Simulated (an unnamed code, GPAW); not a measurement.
## STM contrast on La/Ag(100)

Wanted: filled- and empty-state images of La/Ag(100), with its work function.

Calculated with GPAW 26.7.0 and the unnamed code; unnamed-code plane waves; slab in vacuum with a dipole correction, relaxation; PAW set soft_1, in the first sound run; inputs show where later runs differ.

Most raw output is cut from this account.

**1. Starting point**

The cell holds 17 atoms: 16 Ag and 1 La. Its edges and angles: a = 5.784 Å, b = 5.784 Å, c = 25.831 Å, α = 90.0°, β = 90.0°, γ = 90.0°. Vacuum lies along c.

**2. Relaxing the atoms**

The atoms are relaxed first, since the surface dipole, and with it the work function, follows the positions of the outer layers. The lowest 12 atoms are held at bulk positions and keep their forces.

input.yaml

```yaml
crystal:
  lattice:
    - [5.7841334701, 0.0, 0.0]
    - [0.0, 5.7841334701, 0.0]
    - [0.0, 0.0, 25.831]
  atoms:
    - { symbol: Ag, position: [0.25, 0.25, 0.3097053927] }
    - { symbol: Ag, position: [0.0, 0.0, 0.3888738338] }
    - { symbol: Ag, position: [0.25, 0.25, 0.4680422748] }
    - { symbol: Ag, position: [0.0, 0.0, 0.5472107158] }
    - { symbol: Ag, position: [0.25, 0.75, 0.3097053927] }
    - { symbol: Ag, position: [0.0, 0.5, 0.3888738338] }
    - { symbol: Ag, position: [0.25, 0.75, 0.4680422748] }
    - { symbol: Ag, position: [0.0, 0.5, 0.5472107158] }
    - { symbol: Ag, position: [0.75, 0.25, 0.3097053927] }
    - { symbol: Ag, position: [0.5, 0.0, 0.3888738338] }
    - { symbol: Ag, position: [0.75, 0.25, 0.4680422748] }
    - { symbol: Ag, position: [0.5, 0.0, 0.5472107158] }
    - { symbol: Ag, position: [0.75, 0.75, 0.3097053927] }
    - { symbol: Ag, position: [0.5, 0.5, 0.3888738338] }
    - { symbol: Ag, position: [0.75, 0.75, 0.4680422748] }
    - { symbol: Ag, position: [0.5, 0.5, 0.5472107158] }
    - { symbol: La, position: [0.0, 0.0, 0.6902946073] }
kpoints:
  mp_grid: { grid: [6, 6, 1] }
hamiltonian:
  xc: pbe
  pseudopotentials: { kind: paw, paw: { folder: soft_1 } }
scf:
  occupations: { method: fermi_dirac, width: 0.1 }
efield:
  axis: 3
  dipole_correction: true
  ramp_width: 0.05
relax:
  f_tol: 0.02
  max_steps: 60
  constraints: [{ sites: [0, 1, 2, 4, 5, 6, 8, 9, 10, 12, 13, 14] }]
output:
  write_potential: true
  write_density: true
  volumetric_format: npy
```

Command:

```console
> dft run input.yaml --threads 4 --pin off --max-ram 8192MiB --backend cpu --events-out ev --progress --plain --runs-dir out
```

The job ended after 7.4 min (4 threads of Arm Neoverse V2, shared host; peak memory 3.6 GiB; 29 min of CPU time).

Step by step:

| step | energy less that of the first step (eV) | largest force component (eV/Å) |
| --- | --- | --- |
| 1 | 0.0000 | 1.1518 |
| 2 | -0.2693 | 1.3062 |
| 3 | -0.5738 | 1.3876 |
| 4 | -0.8651 | 1.3627 |
| 5 | -1.1245 | 1.0794 |
| 6 | -1.3500 | 0.9005 |
| 7 | -1.4997 | 0.4627 |
| 8 | -1.5318 | 0.0391 |
| 9 | -1.5318 | 0.0385 |
| 10 | -1.5336 | 0.0335 |
| 11 | -1.5336 | 0.0561 |
| 12 | -1.5337 | 0.0041 |

Relaxation step 11 was tried and not accepted.

The run keeps the 8 symmetry operations that it works with, so distortions that break them were not tested.

The atoms that moved most (Å):

| atom | dx | dy | dz | length |
| --- | --- | --- | --- | --- |
| La17 | 0.000 | 0.000 | -1.280 | 1.280 |
| Ag8 | 0.000 | 0.000 | 0.427 | 0.427 |
| Ag12 | 0.000 | 0.000 | 0.427 | 0.427 |
| Ag4 | 0.000 | 0.000 | -0.256 | 0.256 |
| Ag16 | 0.000 | 0.000 | 0.214 | 0.214 |

Final coordinates:

```cif
data_structure
_symmetry_space_group_name_H-M 'P 1'
_symmetry_Int_Tables_number 1
_cell_length_a 5.7841
_cell_length_b 5.7841
_cell_length_c 25.8310
_cell_angle_alpha 90.000
_cell_angle_beta 90.000
_cell_angle_gamma 90.000
_cell_volume 864.21
loop_
_atom_site_label
_atom_site_type_symbol
_atom_site_fract_x
_atom_site_fract_y
_atom_site_fract_z
_atom_site_occupancy
Ag1 Ag 0.25000 0.25000 0.30971 1
Ag2 Ag 0.00000 0.00000 0.38887 1
Ag3 Ag 0.25000 0.25000 0.46804 1
Ag4 Ag 0.00000 0.00000 0.53732 1
Ag5 Ag 0.25000 0.75000 0.30971 1
Ag6 Ag 0.00000 0.50000 0.38887 1
Ag7 Ag 0.25000 0.75000 0.46804 1
Ag8 Ag 0.00000 0.50000 0.56376 1
Ag9 Ag 0.75000 0.25000 0.30971 1
Ag10 Ag 0.50000 0.00000 0.38887 1
Ag11 Ag 0.75000 0.25000 0.46804 1
Ag12 Ag 0.50000 0.00000 0.56376 1
Ag13 Ag 0.75000 0.75000 0.30971 1
Ag14 Ag 0.50000 0.50000 0.38887 1
Ag15 Ag 0.75000 0.75000 0.46804 1
Ag16 Ag 0.50000 0.50000 0.55549 1
La17 La 0.00000 0.00000 0.64074 1
```

This step gave:

```yaml
free_energy: -127695.7380 eV
smearing_term_ts: 0.2925 eV
symmetry_operations: 8
upper_work_function: 2.263 eV
lower_work_function: 4.236 eV
dipole_along_the_normal: 0.3648 e·Å
dipole_field: 0.07638 V/Å
vacuum_level_above: 6.190 eV
vacuum_level_below: 8.163 eV
```

Table of electrostatic potential energy of an electron (with the applied field's), less the Fermi level, planar mean by z:

| z (Å) | electrostatic potential energy of an electron (with the applied field's), less the Fermi level, planar mean (eV) |
| --- | --- |
| 0.0 | 3.25 |
| 0.5 | 4.01 |
| 1.0 | 4.24 |
| 1.5 | 4.24 |
| 2.0 | 4.24 |
| 2.5 | 4.24 |
| 3.0 | 4.24 |
| 3.5 | 4.24 |
| 4.0 | 4.24 |
| 4.5 | 4.23 |
| 5.0 | 4.22 |
| 5.5 | 4.17 |
| 6.0 | 4.01 |
| 6.5 | 3.42 |
| 7.0 | 1.02 |
| 7.5 | -6.23 |
| 8.0 | -8.14 |
| 8.5 | -6.45 |
| 9.0 | -1.14 |
| 9.5 | -6.16 |
| 10.0 | -8.33 |
| 10.5 | -7.04 |
| 11.0 | -1.30 |
| 11.5 | -5.52 |
| 12.0 | -8.25 |
| 12.5 | -7.39 |
| 13.0 | -1.46 |
| 13.5 | -1.75 |
| 14.0 | -6.61 |
| 14.5 | -7.23 |
| 15.0 | -4.27 |
| 15.5 | -0.102 |
| 16.0 | -1.38 |
| 16.5 | -2.40 |
| 17.0 | -2.31 |
| 17.5 | -0.0809 |
| 18.0 | 1.27 |
| 18.5 | 1.81 |
| 19.0 | 2.05 |
| 19.5 | 2.17 |
| 20.0 | 2.22 |
| 20.5 | 2.24 |
| 21.0 | 2.25 |
| 21.5 | 2.26 |
| 22.0 | 2.26 |
| 22.5 | 2.26 |
| 23.0 | 2.26 |
| 23.5 | 2.26 |
| 24.0 | 2.26 |
| 24.5 | 2.26 |
| 25.0 | 2.26 |
| 25.5 | 2.74 |

The valence density, planar mean oscillates, so the rows of the table below give means over windows of 2.01 Å about each position, cut where the curve ends. Its maxima inside the range that stand out by 2 % of the span (Å: e/Å³): 8.0: 2.30, 10.0: 2.32, 12.1: 2.31, 14.5: 1.83, 16.5: 0.197. Its minima: 9.0: 0.264, 11.0: 0.266, 13.1: 0.254, 15.8: 0.146.

The valence density, planar mean by z; means over each step:

| z (Å) | valence density, planar mean (e/Å³) |
| --- | --- |
| 3.01 | 1.1e-5 |
| 5.02 | 0.00169 |
| 7.03 | 0.609 |
| 9.04 | 1.09 |
| 11.05 | 1.09 |
| 13.06 | 0.928 |
| 15.07 | 0.841 |
| 17.08 | 0.120 |
| 19.09 | 0.00354 |
| 21.10 | 1.6e-4 |

The relaxation lowered the energy of the cell by 1.53 eV.

**3. The slab's potential**

The work function is the vacuum plateau of the electrostatic potential less the Fermi level; a dipole layer lets the two faces have plateaus of their own.

This step: GPAW, PAW setups; slab in vacuum (GPAW 26.7.0).

run.py

```python
import json
import numpy as np
from ase import Atoms
from ase.dft.stm import STM
from gpaw import GPAW, PW

slab = Atoms(
    ['Ag', 'Ag', 'Ag', 'Ag', 'Ag', 'Ag', 'Ag', 'Ag', 'Ag', 'Ag', 'Ag', 'Ag', 'Ag', 'Ag', 'Ag', 'Ag', 'La'],
    positions=[
        [1.44603, 1.44603, 8.00000],
        [0.00000, 0.00000, 10.04500],
        [1.44603, 1.44603, 12.09000],
        [-0.00000, 0.00000, 13.87940],
        [1.44603, 4.33810, 8.00000],
        [0.00000, 2.89207, 10.04500],
        [1.44603, 4.33810, 12.09000],
        [0.00000, 2.89207, 14.56239],
        [4.33810, 1.44603, 8.00000],
        [2.89207, 0.00000, 10.04500],
        [4.33810, 1.44603, 12.09000],
        [2.89207, 0.00000, 14.56239],
        [4.33810, 4.33810, 8.00000],
        [2.89207, 2.89207, 10.04500],
        [4.33810, 4.33810, 12.09000],
        [2.89207, 2.89207, 14.34885],
        [0.00000, 0.00000, 16.55084]],
    cell=[[5.78413, 0.0, 0.0], [0.0, 5.78413, 0.0], [0.0, 0.0, 25.831]],
    pbc=[True, True, False])

slab.calc = GPAW(mode=PW(400), xc='PBE', kpts={'size': (6, 6, 1), 'gamma': True},
                 occupations={'name': 'fermi-dirac', 'width': 0.1}, nbands='160%',
                 convergence={'density': 1e-05}, maxiter=200,
                 poissonsolver={'dipolelayer': 'xy'},
                 symmetry={'tolerance': 1e-3}, txt='slab.txt')
result = {}
energy = slab.get_potential_energy()
fermi = slab.calc.get_fermi_level()
v = slab.calc.get_electrostatic_potential().mean((0, 1)) - fermi
n = slab.calc.get_pseudo_density().mean((0, 1))
L = slab.cell[2, 2]
z = np.arange(len(v)) * L / len(v)
low, high = slab.positions[:, 2].min(), slab.positions[:, 2].max()
below, above = np.interp([low - 5.8, high + 5.8], z, v)
slopes = [np.interp(x, z, np.gradient(v, z)) for x in (low - 5.8, high + 5.8)]
eps = np.array([[slab.calc.get_eigenvalues(k, s) for k in range(len(slab.calc.get_ibz_k_points()))]
                for s in range(slab.calc.get_number_of_spins())]) - fermi
top, bottom = eps[eps < 0].max(), eps[eps > 0].min()
dipole = slab.get_dipole_moment()[2]
print(f'energy {energy:.4f} eV, Fermi level {fermi:.4f} eV, dipole {dipole:.5f} e A')
print(f'potential 5.8 A off the faces, from the Fermi level: lower {below:.4f} eV, upper {above:.4f} eV')
print(f'slope of the potential there: lower {slopes[0]:.5f}, upper {slopes[1]:.5f} eV/A')
print(f'nearest levels on the mesh: {top:.4f} and {bottom:.4f} eV')
print('magnetic moment', round(slab.get_magnetic_moment(), 3))
result.update(energy=energy, fermi=fermi, dipole=dipole, below=below, above=above, slopes=slopes, edges=[top, bottom],
              z=z.tolist(), v=v.tolist(), n=n.tolist(), positions=slab.positions.tolist(),
              forces=slab.get_forces(apply_constraint=False).tolist(), moments=slab.get_magnetic_moments().tolist())

# Images need the states of the whole zone, up to time reversal
slab.calc = slab.calc.fixed_density(symmetry={'point_group': False}, txt='states.txt', nbands='220%',
                                    convergence={'bands': 'CBM+0.8'})
stm = STM(slab)
result['stm'] = []
for bias in [-0.5, 0.5]:
    height = high + 3.0
    current = stm.get_averaged_current(bias, height)
    x, y, h = stm.scan(bias, current)
    i, f = divmod(height / L * stm.ldos.shape[2], 1)
    I = abs((1 - f) * stm.ldos[:, :, int(i)] + f * stm.ldos[:, :, int(i) + 1])
    print(f'bias {bias} V: mean current at 3.0 A {current:.4e}, corrugation {np.ptp(h):.4f} A')
    result['stm'].append(dict(bias=bias, current=current, h=(h - high).tolist(), I=I.tolist()))
json.dump(result, open('result.json', 'w'))
```

Command:

```console
> OMP_NUM_THREADS=1 OPENBLAS_NUM_THREADS=1 python run.py
```

This step gave:

```
dipole along the normal                    : 0.3657 e·Å
levels nearest the Fermi level on the mesh : -0.06867, 0.005705 eV from the Fermi level
upper work function                        : 2.268 eV
lower work function                        : 4.246 eV
corrugation -0.5                           : 1.140 Å
corrugation 0.5                            : 2.376 Å
```

The electrostatic potential energy of an electron (without an applied field's), less the Fermi level, planar mean oscillates, so the rows of the table below give means over windows of 2.26 Å about each position, cut where the curve ends. Its maxima inside the range that stand out by 2 % of the span (Å: eV): 1.6: 4.25, 9.0: -0.767, 11.1: -0.745, 13.1: -0.301, 15.6: 0.0913. Its minima: 8.0: -17.3, 10.0: -17.5, 12.1: -17.4, 14.4: -13.8, 16.6: -8.72.

Table of electrostatic potential energy of an electron (without an applied field's), less the Fermi level, planar mean by z; means over each step:

z (Å), electrostatic potential energy of an electron (without an applied field's), less the Fermi level, planar mean (eV) and a bar from the least value:
```
     1.13        4.2 ##############################
     3.39        4.2 ##############################
     5.65        4.0 #############################
     7.91       -6.9 ##
    10.17       -7.6 
    12.43       -7.5 
    14.69       -6.6 ##
    16.95       -3.2 ###########
    19.21        2.0 ########################
    21.47        2.3 #########################
    23.73        2.3 #########################
```

The pseudo valence density, planar mean oscillates, so the rows of the table below give means over windows of 2.15 Å about each position, cut where the curve ends. Its maxima inside the range that stand out by 2 % of the span (Å: e/Å³): 8.0: 2.22, 10.1: 2.18, 12.1: 2.22, 14.4: 1.72. Its minima: 9.0: 0.266, 11.0: 0.279, 13.1: 0.242.

Table of pseudo valence density, planar mean by z; means over each step:

| z (Å) | pseudo valence density, planar mean (e/Å³) |
| --- | --- |
| 3.22 | 2.1e-5 |
| 5.37 | 0.00480 |
| 7.52 | 0.867 |
| 9.67 | 0.970 |
| 11.82 | 0.962 |
| 13.97 | 0.907 |
| 16.12 | 0.198 |
| 18.27 | 0.0251 |
| 20.42 | 4.8e-4 |
| 22.57 | 1.6e-5 |

Tip height over the top atom over a1 and a2. Sample bias -0.5 V, constant current at the mean current 3.0 Å over the top atom.

Ten even steps from '0' (2.29 Å) to '9' (3.43 Å):
```
999998877666655666677889999
999988877666555566677888999
999988776665555556667788999
998887766555555555566778889
888877665554444445556677888
888776655444433444455667788
777766554433333333445566777
777665544332222223344556677
666655443322111122334455666
666655433221111112233455666
666554432211000011223445566
665554432110000001123445556
655554332110000001123345555
655554332110000001123345555
665554432110000001123445556
666554432211000011223445566
666655433221111112233455666
666655443322111122334455666
777665544332222223344556677
777766554433333333445566777
888776655444433444455667788
888877665554444445556677888
998887766555555555566778889
999988776665555556667788999
999988877666555566677888999
999998877666655666677889999
999998877666666666677889999
```
Columns: a1 from 0 to 0.963; rows upwards: a2 from 0 to 0.963.

Local density of states summed over the bias window over a1 and a2. Sample bias -0.5 V, constant height 3.0 Å over the top atom.

Ten even steps from '0' (0.93 × 1e-4 arbitrary) to '9' (4.38 × 1e-4 arbitrary):
```
999876654433333333445667899
998876554333333333345567889
888766544332222223344566788
777665443322222222334456677
666654433222211222233445666
665544332221111112223344556
555443322111111111122334455
444433221111000011112233444
443332211100000000111223334
333322211000000000011222333
333222111000000000011122233
333222110000000000001122233
333221110000000000001112233
333221110000000000001112233
333222110000000000001122233
333222111000000000011122233
333322211000000000011222333
443332211100000000111223334
444433221111000011112233444
555443322111111111122334455
665544332221111112223344556
666654433222211222233445666
777665443322222222334456677
888766544332222223344566788
998876554333333333345567889
999876654433333333445667899
999876654433333333445667899
```
Columns: a1 from 0 to 0.963; rows upwards: a2 from 0 to 0.963.

Tip height over the top atom over a1 and a2. Sample bias 0.5 V, constant current at the mean current 3.0 Å over the top atom.

Ten even steps from '0' (1.18 Å) to '9' (3.56 Å):
```
999999888777666677788899999
999999888776666667788899999
999999887776666667778899999
999998887766666666778889999
999988877666555566677888999
888888777665555556677788888
888887776655444455667778888
888777766554444445566777788
777776665543333334556667777
777766655433222233455666777
776666554332111123345566667
666665544321100112344556666
666665544321000012344556666
666665544321000012344556666
666665544321100112344556666
776666554332111123345566667
777766655433222233455666777
777776665543333334556667777
888777766554444445566777788
888887776655444455667778888
888888777665555556677788888
999988877666555566677888999
999998887766666666778889999
999999887776666667778899999
999999888776666667788899999
999999888777666677788899999
999999888777666677788899999
```
Columns: a1 from 0 to 0.963; rows upwards: a2 from 0 to 0.963.

Local density of states summed over the bias window over a1 and a2. Sample bias 0.5 V, constant height 3.0 Å over the top atom.

Values in units of 1e-3 arbitrary, 12 rows by 16 columns, each cell a mean:
```
3.0 2.8 2.5 2.0 1.7 1.3 1.1 1.0 1.0 1.0 1.2 1.5 1.8 2.2 2.6 2.9
2.5 2.4 2.1 1.8 1.4 1.2 1.0 0.9 0.9 0.9 1.1 1.3 1.6 1.9 2.2 2.4
1.9 1.8 1.7 1.4 1.2 1.0 0.8 0.8 0.8 0.8 0.9 1.1 1.3 1.5 1.7 1.9
1.5 1.4 1.3 1.1 0.9 0.8 0.7 0.6 0.6 0.7 0.7 0.9 1.0 1.2 1.3 1.4
1.1 1.1 1.0 0.9 0.8 0.7 0.6 0.6 0.5 0.6 0.6 0.7 0.8 0.9 1.0 1.1
1.0 1.0 0.9 0.8 0.7 0.6 0.6 0.5 0.5 0.5 0.6 0.6 0.7 0.8 0.9 1.0
1.0 1.0 0.9 0.8 0.7 0.6 0.6 0.5 0.5 0.5 0.6 0.7 0.8 0.9 1.0 1.0
1.2 1.2 1.1 1.0 0.8 0.7 0.6 0.6 0.6 0.6 0.7 0.8 0.9 1.0 1.1 1.2
1.7 1.6 1.4 1.2 1.0 0.9 0.8 0.7 0.7 0.7 0.8 0.9 1.1 1.3 1.5 1.6
2.2 2.1 1.9 1.6 1.3 1.1 0.9 0.8 0.8 0.9 1.0 1.2 1.4 1.7 2.0 2.1
2.7 2.6 2.3 1.9 1.6 1.3 1.1 1.0 0.9 1.0 1.1 1.4 1.7 2.1 2.4 2.7
3.1 2.9 2.6 2.1 1.7 1.4 1.1 1.0 1.0 1.1 1.2 1.5 1.8 2.3 2.7 3.0
```
Columns: a1 from 0 to 0.963; rows upwards: a2 from 0 to 0.963.

Force by atom:

| atom | x (eV/Å) | y (eV/Å) | z (eV/Å) | size |
| --- | --- | --- | --- | --- |
| Ag1 | -0.014 | -0.014 | -0.103 | 0.105 |
| Ag2 | 0.000 | 0.000 | -0.092 | 0.092 |
| Ag3 | 0.337 | 0.337 | 0.198 | 0.516 |
| Ag4 | 0.000 | 0.000 | -0.065 | 0.065 |
| Ag5 | -0.014 | 0.014 | -0.103 | 0.105 |
| Ag6 | 0.000 | 0.000 | -0.106 | 0.106 |
| Ag7 | 0.337 | -0.337 | 0.198 | 0.516 |
| Ag8 | 0.000 | 0.000 | 0.003 | 0.003 |
| Ag9 | 0.014 | -0.014 | -0.103 | 0.105 |
| Ag10 | 0.000 | 0.000 | -0.106 | 0.106 |
| Ag11 | -0.337 | 0.337 | 0.198 | 0.516 |
| Ag12 | 0.000 | 0.000 | 0.003 | 0.003 |
| Ag13 | 0.014 | 0.014 | -0.103 | 0.105 |
| Ag14 | 0.000 | 0.000 | -0.036 | 0.036 |
| Ag15 | -0.337 | -0.337 | 0.198 | 0.516 |
| Ag16 | 0.000 | 0.000 | 0.005 | 0.005 |
| La17 | 0.000 | 0.000 | 0.026 | 0.026 |

The potential is flat to 0.002 eV/Å where it is read, so the vacuum is wide enough. The geometry is the other program's minimum; here the largest force on a free atom is 0.065 eV/Å.

(Part 1 of 2 ends here.)

[Logs are printed without paths, hosts, clocks, repeated set-up lines and the standing remarks that a program may print on its own settings, such as how far it seeks lower states.]

[Hosts, paths, dates, database ids (printed as entryN), source tags and the programs' standing remarks are cut or masked in the printed files.]
